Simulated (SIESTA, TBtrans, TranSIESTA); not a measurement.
# 4 layers of MgO(001) between Pt(100) leads (relaxed at zero bias, lead layers held): electron transport, part 2 of 4

Aim: how much does the transmission of 4 layers of MgO(001) between Pt(100) leads (relaxed at zero bias, lead layers held) hang on the level of theory, and what does each level cost? The current runs along the third cell vector; the first and last atoms are layers of the leads.

SIESTA 5.4.2, TranSIESTA 5.4.2 and TBtrans 5.4.2; PBE, numerical atomic orbitals (DZP), PseudoDojo norm-conserving files converted to PSML; other levels are named step by step (the session's first sound run).

So far. Step 2 (Relaxation with the leads held): The path lists 5 of the run's 6 geometries; the energy of the last one is missing from the table. From the first geometry to the last the energy changes by -0.784 eV. Step 3 (The electrode): SIESTA lists orbital radii in bohr. The longest on the lead's atoms, 6.39 bohr, is 3.38 Å, so two such orbitals overlap up to 6.77 Å; the nearest atoms of layers two apart are 10.12 Å apart.

## (4) The junction at zero bias

This step: PBE, numerical atomic orbitals (DZP), PseudoDojo norm-conserving files converted to PSML; open system by non-equilibrium Green functions (TranSIESTA 5.4.2).

System of this step: 4 layers of MgO(001) between Pt(100) leads as built, then relaxed. The cell holds 20 atoms: 12 Pt, 4 O and 4 Mg. Cell: a = 2.807 Å, b = 2.807 Å, c = 32.475 Å, α = 90.0°, β = 90.0°, γ = 90.0°. Regions: left electrode layer, 4 atoms (4 Pt); scattering region, 12 atoms (4 Pt, 4 O and 4 Mg); right electrode layer, 4 atoms (4 Pt). The structure's axis is c.

The scattering region is made self-consistent with the leads attached; the density comes from a contour in the complex plane, and the charge is free to flow in or out.

DEV.fdf reads:

```
SystemLabel DEV
NumberOfAtoms 20
NumberOfSpecies 3
%block ChemicalSpeciesLabel
  1 78 Pt
  2 8 O
  3 12 Mg
%endblock ChemicalSpeciesLabel
LatticeConstant 1.0 Ang
%block LatticeVectors
  2.807214 0.000000 0.000000
  0.000000 2.807214 0.000000
  0.000000 0.000000 32.475000
%endblock LatticeVectors
AtomicCoordinatesFormat Ang
%block AtomicCoordinatesAndAtomicSpecies
  0.000000 0.000000 0.992500 1
  1.403607 1.403607 2.977500 1
  0.000000 0.000000 4.962500 1
  1.403607 1.403607 6.947500 1
  0.000000 0.000000 8.848037 1
  1.403607 1.403607 10.795315 1
  1.403607 1.403607 13.103083 2
  -0.000000 -0.000000 12.983012 3
  0.000000 0.000000 15.168638 2
  1.403607 1.403607 15.189883 3
  1.403607 1.403607 17.306341 2
  -0.000000 0.000000 17.285032 3
  0.000000 -0.000000 19.371958 2
  1.403607 1.403607 19.491889 3
  0.000000 -0.000000 21.679648 1
  1.403607 1.403607 23.626931 1
  0.000000 0.000000 25.527500 1
  1.403607 1.403607 27.512500 1
  0.000000 0.000000 29.497500 1
  1.403607 1.403607 31.482500 1
%endblock AtomicCoordinatesAndAtomicSpecies
XC.Functional GGA
XC.Authors PBE
PAO.BasisSize DZP
PAO.EnergyShift 0.01 Ry
PAO.SplitNorm 0.15
Mesh.Cutoff 300 Ry
ElectronicTemperature 300 K
Spin non-polarized
MaxSCFIterations 200
SCF.MustConverge true
SCF.DM.Tolerance 0.002
SCF.H.Tolerance 0.03 eV
TS.SCF.DM.Tolerance 0.0001
TS.SCF.H.Tolerance 2.205e-04 Ry
SCF.Mixer.Method Pulay
SCF.Mixer.Weight 0.05
SCF.Mixer.History 10
WriteMullikenPop 1
%block kgrid.MonkhorstPack
  10 0 0 0.0
  0 10 0 0.0
  0 0 2 0.0
%endblock kgrid.MonkhorstPack
%block TS.Elecs
  Left
  Right
%endblock TS.Elecs
%block TS.Elec.Left
  HS ELEC.TSHS
  DM-init bulk
  chemical-potential Left
  semi-inf-direction -A3
  electrode-position 1
  bulk true
  Eta 0.0001 eV
  Out-of-core true
  tbt.Out-of-core false
%endblock TS.Elec.Left
%block TS.Elec.Right
  HS ELEC.TSHS
  DM-init bulk
  chemical-potential Right
  semi-inf-direction +A3
  electrode-position end -1
  bulk true
  Eta 0.0001 eV
  Out-of-core true
  tbt.Out-of-core false
%endblock TS.Elec.Right
%block TS.ChemPots
  Left
  Right
%endblock TS.ChemPots
%block TS.ChemPot.Left
  mu V/2
  contour.eq
    begin
      C-Left
      T-Left
    end
%endblock TS.ChemPot.Left
%block TS.Contour.C-Left
  part circle
  from -120.0 eV + V/2 to -10 kT + V/2
  points 40
  method g-legendre
%endblock TS.Contour.C-Left
%block TS.Contour.T-Left
  part tail
  from prev to inf
  points 10
  method g-fermi
%endblock TS.Contour.T-Left
%block TS.ChemPot.Right
  mu -V/2
  contour.eq
    begin
      C-Right
      T-Right
    end
%endblock TS.ChemPot.Right
%block TS.Contour.C-Right
  part circle
  from -120.0 eV - V/2 to -10 kT - V/2
  points 40
  method g-legendre
%endblock TS.Contour.C-Right
%block TS.Contour.T-Right
  part tail
  from prev to inf
  points 10
  method g-fermi
%endblock TS.Contour.T-Right
TS.Elecs.Neglect.Principal true
TS.Contours.Eq.Pole 2.5 eV
%block TS.Contours.nEq
  neq
%endblock TS.Contours.nEq
%block TS.Contour.nEq.neq
  part line
  from -|V|/2 - 5 kT to |V|/2 + 5 kT
  delta 0.02 eV
  method mid-rule
%endblock TS.Contour.nEq.neq
Diag.ParallelOverK true
SaveElectrostaticPotential true
DM.UseSaveDM true
SolutionMethod transiesta
TS.Voltage 0 eV
TS.SCF.dQ.Converge false
TS.Contours.nEq.Eta 0.005 eV
```

Command:

```
$ OMP_NUM_THREADS=1 mpirun -n 4 siesta DEV.fdf > dzp.scf0.out
```

The program printed:

```text
[set-up: chosen lines alone; mixer, timer, moment and ruler lines and repeats of a warning are left out throughout]
                           *  WELCOME TO SIESTA  *
reinit: Reading from file DEV.fdf
reinit: System Label: DEV
Semicore shell(s) with  8 electrons included in the valence for Pt
Semicore shell(s) with  8 electrons included in the valence for Mg
# WARNING: This information might be incomplete!
siesta: System type = bulk
initatomlists: Number of atoms, orbitals, and projectors:     20   316   468
redata: Spin configuration                          = none
redata: Mesh Cutoff                                 =   300.0000 Ry
redata: Max. number of SCF Iter                     =      200
Total number of electrons:   280.000000
siesta: k-grid: Number of k-points = 116
Electrode: Left has very few k-points in the semi-infinite direction, at least 20 is recommended.
ts: Voltage                                         =    0.0000 Volts
ts: Electronic temperature                          =  300.000000 K
ts: Solution method                                 =    BTD
ts:           >> Electrodes <<
ts: >> Left
ts:   Semi-infinite direction for electrode         = negative wrt. E3
ts:   Chemical shift                                =    0.000000 eV
ts:   Electronic temperature                        =  300.000000 K
ts:   Bulk H, S in electrode region                 =    T
ts: >> Right
ts:   Semi-infinite direction for electrode         = positive wrt. E3
ts:   Chemical shift                                =    0.000000 eV
ts:   Electronic temperature                        =  300.000000 K
ts:   Bulk H, S in electrode region                 =    T
ts:            >> Residual contour <<
ts:    Number of poles                              =   16
ts:          >> Equilibrium contour <<
 Left principal cell is perfect!
 Right principal cell is perfect!
Attempting to read DM, EDM from TSDE file... Failed...
Attempting to read DM from file... Failed...
transiesta: Initialization run using siesta
InitMesh: MESH = 30 x 30 x 360 = 324000
InitMesh: Mesh cutoff (required, used) =   300.000   315.641 Ry
[...]
iscf     Eharris(eV)        E_KS(eV)     FreeEng(eV)     dDmax    Ef(eV) dHmax(eV)
   scf:    1   -50109.906255   -50646.552275   -50646.612353  1.226662  0.341565235.165283
   scf:    2   -36595.202921   -46622.919334   -46622.945422  1.723197  4.449730960.429513
   scf:    3   -49903.739167   -50796.400229   -50796.447501  1.354708 -0.335292128.022853
   scf:    4   -50733.515322   -50827.702721   -50827.743673  0.350187  0.199175 61.490927
   scf:    5   -50584.507338   -50790.853040   -50790.903039  0.511622 -0.144561159.311371
   scf:    6   -50818.120056   -50830.398613   -50830.459209  0.105354 -0.178739120.629855
   scf:    7   -50424.500174   -50781.073105   -50781.120699  0.328448 -1.017503150.524883
   scf:    8   -50917.404592   -50865.866881   -50865.915292  0.202902 -1.417240 72.051929
   scf:    9   -50876.771543   -50893.407880   -50893.453967  0.189991 -1.718600 35.382852
   scf:   10   -50814.121271   -50864.167489   -50864.219032  0.134243 -1.904226 92.680974
   scf:   11   -50754.907540   -50815.954539   -50816.008452  0.166225 -2.314284136.385447
   scf:   12   -50904.839528   -50866.044621   -50866.096324  0.059709 -2.473727 86.038480
   scf:   13   -50895.971222   -50899.510758   -50899.558584  0.082492 -2.700269  5.934565
   scf:   14   -50899.651788   -50899.651920   -50899.699856  0.010120 -2.708791  1.094489
   scf:   15   -50899.657204   -50899.658396   -50899.706315  0.007502 -2.737139  1.279901
   scf:   16   -50899.668924   -50899.664448   -50899.712255  0.004877 -2.729087  0.720443
   scf:   17   -50899.668337   -50899.666737   -50899.714617  0.004704 -2.741239  0.619624
   scf:   18   -50899.671354   -50899.670993   -50899.718819  0.016014 -2.732359  0.306499
   scf:   19   -50899.669654   -50899.671306   -50899.719224  0.004044 -2.747921  0.273116
   scf:   20   -50899.669461   -50899.670859   -50899.718781  0.001042 -2.750555  0.482675
   scf:   21   -50899.672537   -50899.672206   -50899.720153  0.002415 -2.750129  0.099803
   scf:   22   -50899.672412   -50899.672394   -50899.720346  0.002241 -2.751140  0.128735
   scf:   23   -50899.672308   -50899.672411   -50899.720330  0.000791 -2.748975  0.245069
   scf:   24   -50899.672757   -50899.672617   -50899.720533  0.000373 -2.747361  0.115663
[... further lines left out ...]
ts-q:   135.609    71.307     0.551    71.307     0.553  0.201E-01
ts-scf:    9   -60703.923181   -60708.012279   -60708.012279  0.062065 -2.743734  1.057119
ts-q:   135.863    71.307     0.576    71.307     0.609  0.356E+00
ts-scf:   10   -60712.802860   -60711.722314   -60711.722314  0.042888 -2.743734 14.709451
ts-q:   135.498    71.307     0.593    71.307     0.586 -0.159E-01
ts-scf:   11   -60709.977070   -60711.685713   -60711.685713  0.052363 -2.743734  3.076604
ts-q:   135.535    71.307     0.586    71.307     0.585  0.143E-01
ts-scf:   12   -60711.628130   -60711.670071   -60711.670071  0.007105 -2.743734  0.700708
ts-q:   135.530    71.307     0.590    71.307     0.589  0.168E-01
ts-scf:   13   -60712.446652   -60712.058620   -60712.058620  0.003031 -2.743734  0.702258
ts-q:   135.547    71.307     0.586    71.307     0.586  0.268E-01
ts-scf:   14   -60711.838677   -60711.953400   -60711.953400  0.002870 -2.743734  0.462963
ts-q:   135.548    71.307     0.585    71.307     0.585  0.255E-01
ts-scf:   15   -60711.857536   -60711.905319   -60711.905319  0.000849 -2.743734  0.433460
ts-q:   135.544    71.307     0.586    71.307     0.586  0.230E-01
ts-scf:   16   -60711.951550   -60711.928373   -60711.928373  0.000579 -2.743734  0.146467
ts-q:   135.539    71.307     0.586    71.307     0.585  0.172E-01
ts-scf:   17   -60711.790868   -60711.859586   -60711.859586  0.000963 -2.743734  0.241337
ts-q:   135.544    71.307     0.585    71.307     0.585  0.218E-01
ts-scf:   18   -60711.879563   -60711.870309   -60711.870309  0.001158 -2.743734  0.042277
ts-q:   135.543    71.307     0.585    71.307     0.585  0.209E-01
ts-scf:   19   -60711.860185   -60711.865157   -60711.865157  0.000389 -2.743734  0.002347
ts-q:   135.543    71.307     0.585    71.307     0.585  0.209E-01
ts-scf:   20   -60711.875254   -60711.870213   -60711.870213  0.000046 -2.743734  0.001582
SCF Convergence by DM+H criterion
max |DM_out - DM_in|         :     0.0000461619
max |H_out - H_in|      (eV) :     0.0015823812
     Q(TS) - Q(dev)          :     0.0209465812
SCF cycle converged after 20 iterations
[...]
siesta: E_KS(eV) =           -50895.9410
[...]
Max    5.357336    constrained
[...]
Max    5.357336    constrained
[...]
transiesta: Charge distribution, target =    280.00000
Total charge                  [Q]  :    280.02095
Device                        [D]  :    135.54316
Left                          [E1] :    71.30736
Left                 / device [C1] :     0.58520
Right                         [E2] :    71.30736
Right                / device [C2] :     0.58523
Other                         [O]  :      0.69264
Excess charge                [dQ]  :  2.09466E-02
[...]
siesta: Final energy (eV):
siesta:  Band Struct. =   -9182.725866
siesta:       Kinetic =   17091.285396
siesta:       Hartree =   12744.593732
siesta:         Edftu =       0.000000
siesta:       Eso     =       0.000000
siesta:    Ext. field =       0.000000
siesta:         Exch. =   -8541.815831
siesta:         Corr. =    -548.205393
siesta:     Bulk bias =       0.000000
siesta:   Exch.-corr. =   -9090.021224
siesta:  Ion-electron =  -44551.628878
siesta:       Ion-ion =  -27090.170072
siesta:       Ekinion =       0.000000
siesta: D3 dispersion =       0.000000
siesta:         Total =  -50895.941045
ts:         E-dN  =       0.000000
ts:     Band Stru =   -4430.351920
ts:       Kinetic =    8998.876916
ts:      Ion-elec =  -46275.149566
ts:         Total =  -60711.870213
siesta:         Fermi =      -2.743734
siesta: Atomic forces (eV/Ang):
siesta:      1   -0.000000    0.000000    0.006250
siesta:      2    0.000000    0.000000    0.020073
siesta:      3    0.000000   -0.000000    0.105272
siesta:      4   -0.000000    0.000000    4.873244
siesta:      5    0.000000   -0.000000   -5.357336
siesta:      6    0.000000   -0.000003   -0.324812
siesta:      7   -0.000001    0.000006    0.142986
siesta:      8    0.000000   -0.000002    0.046427
siesta:      9   -0.000000    0.000004    0.058480
siesta:     10    0.000000   -0.000004   -0.101471
siesta:     11   -0.000000    0.000004   -0.058270
siesta:     12    0.000000   -0.000004    0.101225
siesta:     13   -0.000001    0.000006   -0.143747
siesta:     14    0.000000   -0.000002   -0.045430
siesta:     15    0.000000   -0.000003    0.324875
siesta:     16    0.000000   -0.000000    5.356267
siesta:     17   -0.000000    0.000000   -4.872305
siesta:     18    0.000000   -0.000000   -0.105137
siesta:     19    0.000000    0.000000   -0.020061
siesta:     20   -0.000000    0.000000   -0.006238
siesta: ----------------------------------------
siesta:    Tot   -0.000000    0.000000    0.000291
[...]
WARNING: BASIS_ENTHALPY and BASIS_HARRIS_ENTHALPY files are deprecated. They will be removed in future releases.
[...]
Mulliken Atomic Populations:
Atom #   charge [q] valence [e]  Species
     1     0.000000   18.000000  Pt
     2     0.000001   17.999999  Pt
     3    -0.004893   18.004893  Pt
     4     0.058614   17.941386  Pt
     5    -0.070363   18.070363  Pt
     6     0.029240   17.970760  Pt
     7    -0.947630    6.947630  O
     8     0.923506    9.076494  Mg
     9    -1.081599    7.081599  O
    10     1.082628    8.917372  Mg
    11    -1.081597    7.081597  O
    12     1.082616    8.917384  Mg
    13    -0.947626    6.947626  O
    14     0.923545    9.076455  Mg
    15     0.029259   17.970741  Pt
    16    -0.070351   18.070351  Pt
    17     0.058594   17.941406  Pt
    18    -0.004889   18.004889  Pt
    19     0.000001   17.999999  Pt
    20    -0.000000   18.000000  Pt
--------------------
 Total    -0.020947
[...]
Job completed
Job completed
```

The job ended after 4.7 min (4 MPI ranks of Arm Neoverse V1, shared host; peak memory 0.98 GiB).

Numbers from this step:

```
orbitals                         : 316
excess charge of the open region : 0.0209 e
```

The open region is not held to a fixed charge; it ends 0.021 electron over neutrality, which is small. The largest force on an atom between the electrode layers and over 3 Å from them is 0.32 eV/Å.

## (5) T(E) at 0 V

This step: PBE, numerical atomic orbitals (DZP), PseudoDojo norm-conserving files converted to PSML; open system by non-equilibrium Green functions (TBtrans 5.4.2).

T(E) comes from the Green function of the saved Hamiltonian with both leads attached, energy by energy.

TBT.fdf reads:

```
TS.Voltage 0 eV
%block TBT.k
  18 0 0 0.0
  0 18 0 0.0
  0 0 1 0.0
%endblock TBT.k
%block TBT.Contour.line
  from -0.62 eV to 0.62 eV
  delta 0.04 eV
  method mid-rule
%endblock TBT.Contour.line
TBT.T.Bulk true
TBT.DOS.Gf true
TBT.T.Eig 0
TBT.Elecs.Eta 0.0001 eV
%include DEV.fdf
```

Command:

```
$ OMP_NUM_THREADS=1 mpirun -n 4 tbtrans TBT.fdf > dzp.tbt0.out
```

The program printed:

```text
[set-up: chosen lines alone; mixer, timer, moment and ruler lines and repeats of a warning are left out throughout]
                           *  WELCOME TO TBtrans  *
reinit: Reading from file TBT.fdf
reinit: System Label: DEV
tbt: Number of transport k-points = 164
tbt: Electronic temperature (reference)             =  300.0000 K
tbt: No applied bias
tbt:           >> Electrodes <<
tbt: >> Left
tbt:   Chemical shift                               =    0.000000 eV
tbt:   Electronic temperature                       =  300.000000 K
tbt:   Electrode self-energy imaginary Eta          =  0.1000E-03 eV
tbt: >> Right
tbt:   Chemical shift                               =    0.000000 eV
tbt:   Electronic temperature                       =  300.000000 K
tbt:   Electrode self-energy imaginary Eta          =  0.1000E-03 eV
ts:              >> TBtrans contour <<
 Left principal cell is perfect!
 Right principal cell is perfect!
Region (12): [A]-device
  [ 5 -- 16 ]
  [ 1 -- 4 ]
  [ 17 -- 20 ]
  [ 12 -- 16 ]
Region (3): [TRI] device region
tbt: [memory] sum of electrode and sparse: 6.806 MB
tbt: Estimated file size of DEV.TBT.nc: 6.197 MB
[...]
Currents (ensure entire Fermi function window):
Left -> Right, V [V] / I [A]:  0.00000     V /  0.00000     A
Left -> Right, V [V] / P [W]:  0.00000     V /  0.00000     W
```

Run time: 77 s. Hardware: 4 MPI ranks; peak memory 0.18 GiB.

Numbers from this step:

```yaml
transmission_at_the_fermi_level: 9.89e-4
open_channels_of_the_lead: 2.132
conductance: 0.001128 G₀
conductance_per_area: 1.11e12 S/m²
```

One spin. The transmission by energy, zero at the Fermi level:

```csv
energy (eV),transmission
-0.600,6.1e-4
-0.560,6.2e-4
-0.520,6.1e-4
-0.480,9.4e-4
-0.440,7.6e-4
-0.400,6.5e-4
-0.360,7.8e-4
-0.320,6.9e-4
-0.280,8.1e-4
-0.240,0.00117
-0.200,8.1e-4
-0.160,8.2e-4
-0.120,8.1e-4
-0.080,8.6e-4
-0.040,8.0e-4
0.000,9.9e-4
0.040,0.00193
0.080,0.00104
0.120,0.00113
0.160,0.00126
0.200,0.00136
0.240,0.00149
0.280,0.00159
0.320,0.00172
0.360,0.00185
0.400,0.00198
0.440,0.00212
0.480,0.00224
0.520,0.00237
0.560,0.00249
0.600,0.00260
```

At the mean Fermi level; k in fractions of b1, b2. Transmission by k, the first 40 of 164 rows:

```csv
k1,k2,weight,t
-0.4444,0,0.006173,5.88e-4
-0.3889,0,0.006173,6.01e-4
-0.3333,0,0.006173,5.51e-4
-0.2778,0,0.006173,2.85e-4
-0.2222,0,0.006173,1.52e-5
-0.1667,0,0.006173,0.001724
-0.1111,0,0.006173,0.008374
-0.05556,0,0.006173,0.00854
0,0,0.003086,0.04318
0.5,0,0.003086,9.58e-10
-0.4444,0.05556,0.006173,0.001714
-0.3889,0.05556,0.006173,5.89e-4
-0.3333,0.05556,0.006173,0.004273
-0.2778,0.05556,0.006173,1.44e-4
-0.2222,0.05556,0.006173,2.37e-5
-0.1667,0.05556,0.006173,0.001267
-0.1111,0.05556,0.006173,0.006265
-0.05556,0.05556,0.006173,0.01195
0,0.05556,0.006173,0.00854
0.05556,0.05556,0.006173,0.01195
0.1111,0.05556,0.006173,0.006265
0.1667,0.05556,0.006173,0.001267
0.2222,0.05556,0.006173,2.37e-5
0.2778,0.05556,0.006173,1.44e-4
0.3333,0.05556,0.006173,0.004273
0.3889,0.05556,0.006173,5.89e-4
0.4444,0.05556,0.006173,0.001714
0.5,0.05556,0.006173,1.67e-5
-0.4444,0.1111,0.006173,5.25e-4
-0.3889,0.1111,0.006173,1.98e-4
-0.3333,0.1111,0.006173,1.82e-4
-0.2778,0.1111,0.006173,3.05e-5
-0.2222,0.1111,0.006173,3.86e-5
-0.1667,0.1111,0.006173,6.49e-4
-0.1111,0.1111,0.006173,0.002878
-0.05556,0.1111,0.006173,0.006265
0,0.1111,0.006173,0.008374
0.05556,0.1111,0.006173,0.006265
0.1111,0.1111,0.006173,0.002878
0.1667,0.1111,0.006173,6.49e-4
```

Mulliken DOS an atom, one spin over height of the atomic layer and energy from the Fermi level.

Values in states/eV, 22 rows by 8 columns, each cell a mean:
```
0.13 0.12 0.02 0.00 0.00 0.02 0.12 0.13
0.13 0.12 0.02 0.00 0.00 0.02 0.12 0.13
0.15 0.16 0.02 0.00 0.00 0.02 0.16 0.15
0.21 0.28 0.02 0.00 0.00 0.02 0.28 0.21
0.44 0.29 0.02 0.00 0.00 0.02 0.29 0.44
0.51 0.41 0.03 0.00 0.00 0.03 0.41 0.52
0.57 0.34 0.03 0.00 0.00 0.03 0.34 0.57
0.70 0.41 0.03 0.00 0.00 0.03 0.41 0.70
0.86 0.47 0.03 0.00 0.00 0.03 0.47 0.86
0.97 0.59 0.04 0.00 0.00 0.04 0.59 0.97
1.28 1.08 0.07 0.01 0.01 0.07 1.08 1.28
1.17 0.66 0.04 0.00 0.00 0.04 0.66 1.17
1.12 0.69 0.04 0.00 0.00 0.04 0.69 1.12
1.10 0.69 0.04 0.00 0.00 0.04 0.69 1.10
1.03 0.68 0.04 0.00 0.00 0.04 0.68 1.03
0.91 0.68 0.04 0.00 0.00 0.04 0.68 0.91
0.82 0.63 0.04 0.00 0.00 0.04 0.63 0.82
0.87 0.69 0.04 0.00 0.00 0.04 0.69 0.87
0.89 0.68 0.04 0.00 0.00 0.04 0.68 0.89
0.75 0.64 0.03 0.00 0.00 0.03 0.64 0.75
0.62 0.59 0.03 0.00 0.00 0.03 0.59 0.62
0.63 0.61 0.03 0.00 0.00 0.03 0.61 0.63
```
Columns: height of the atomic layer (Å) from 8.85 to 23.6 (not evenly spaced); rows upwards: energy from the Fermi level (eV) from -0.6 to 0.6.

One spin. Open channels of the lead against energy, zero at the Fermi level:

```csv
energy (eV),open channels of the lead
-0.600,2.01
-0.560,2.15
-0.480,2.27
-0.440,2.34
-0.360,2.18
-0.320,2.13
-0.240,2.43
-0.200,2.47
-0.160,2.60
-0.080,2.31
-0.040,2.33
0.000,2.13
0.040,1.95
0.080,1.90
0.160,1.48
0.200,1.35
0.240,1.22
0.320,1.08
0.360,1.10
0.440,0.891
0.480,0.781
0.560,0.781
0.600,0.781
```

One spin; device region. Table of density of states, device by energy, zero at the Fermi level; read off at these points:

```csv
energy (eV),"density of states, device (states/eV)"
-0.600,2.67
-0.560,2.50
-0.520,2.60
-0.480,2.94
-0.440,3.18
-0.400,3.46
-0.360,3.23
-0.320,3.01
-0.280,3.19
-0.240,3.49
-0.200,3.60
-0.160,3.57
-0.120,3.97
-0.080,3.74
-0.040,3.77
0.000,3.92
0.040,5.62
0.080,3.22
0.120,2.75
0.160,2.83
0.200,2.23
0.240,2.18
0.280,1.54
0.320,2.19
0.360,1.75
0.400,0.938
0.440,1.22
0.480,0.631
0.520,0.607
0.560,0.597
0.600,0.589
```

The conductance is 0.00113 G0. That is a thermal mean; T at the Fermi level itself gives 9.9e-4 G0, and T(E) is not smooth near it. By hand: With G0 = 2e²/h = 77.48 µS, G = 0.00113 × 77.48 µS = 0.0874 µS, a resistance of 11.4 MΩ a cell. Per area that is a resistance of 0.902 Ω µm². The largest transmission lies at normal incidence, 0.043.

[end of part 2 of 4]

[Logs are printed without paths, hosts, clocks, repeated set-up lines and the standing remarks that a program may print on its own settings, such as how far it seeks lower states.]

[Hosts, paths, dates, database ids (printed as entryN), source tags and the programs' standing remarks are cut or masked in the printed files.]

[The hand estimate by Mott's formula is printed only where it lies within 25 % of the full integral.]
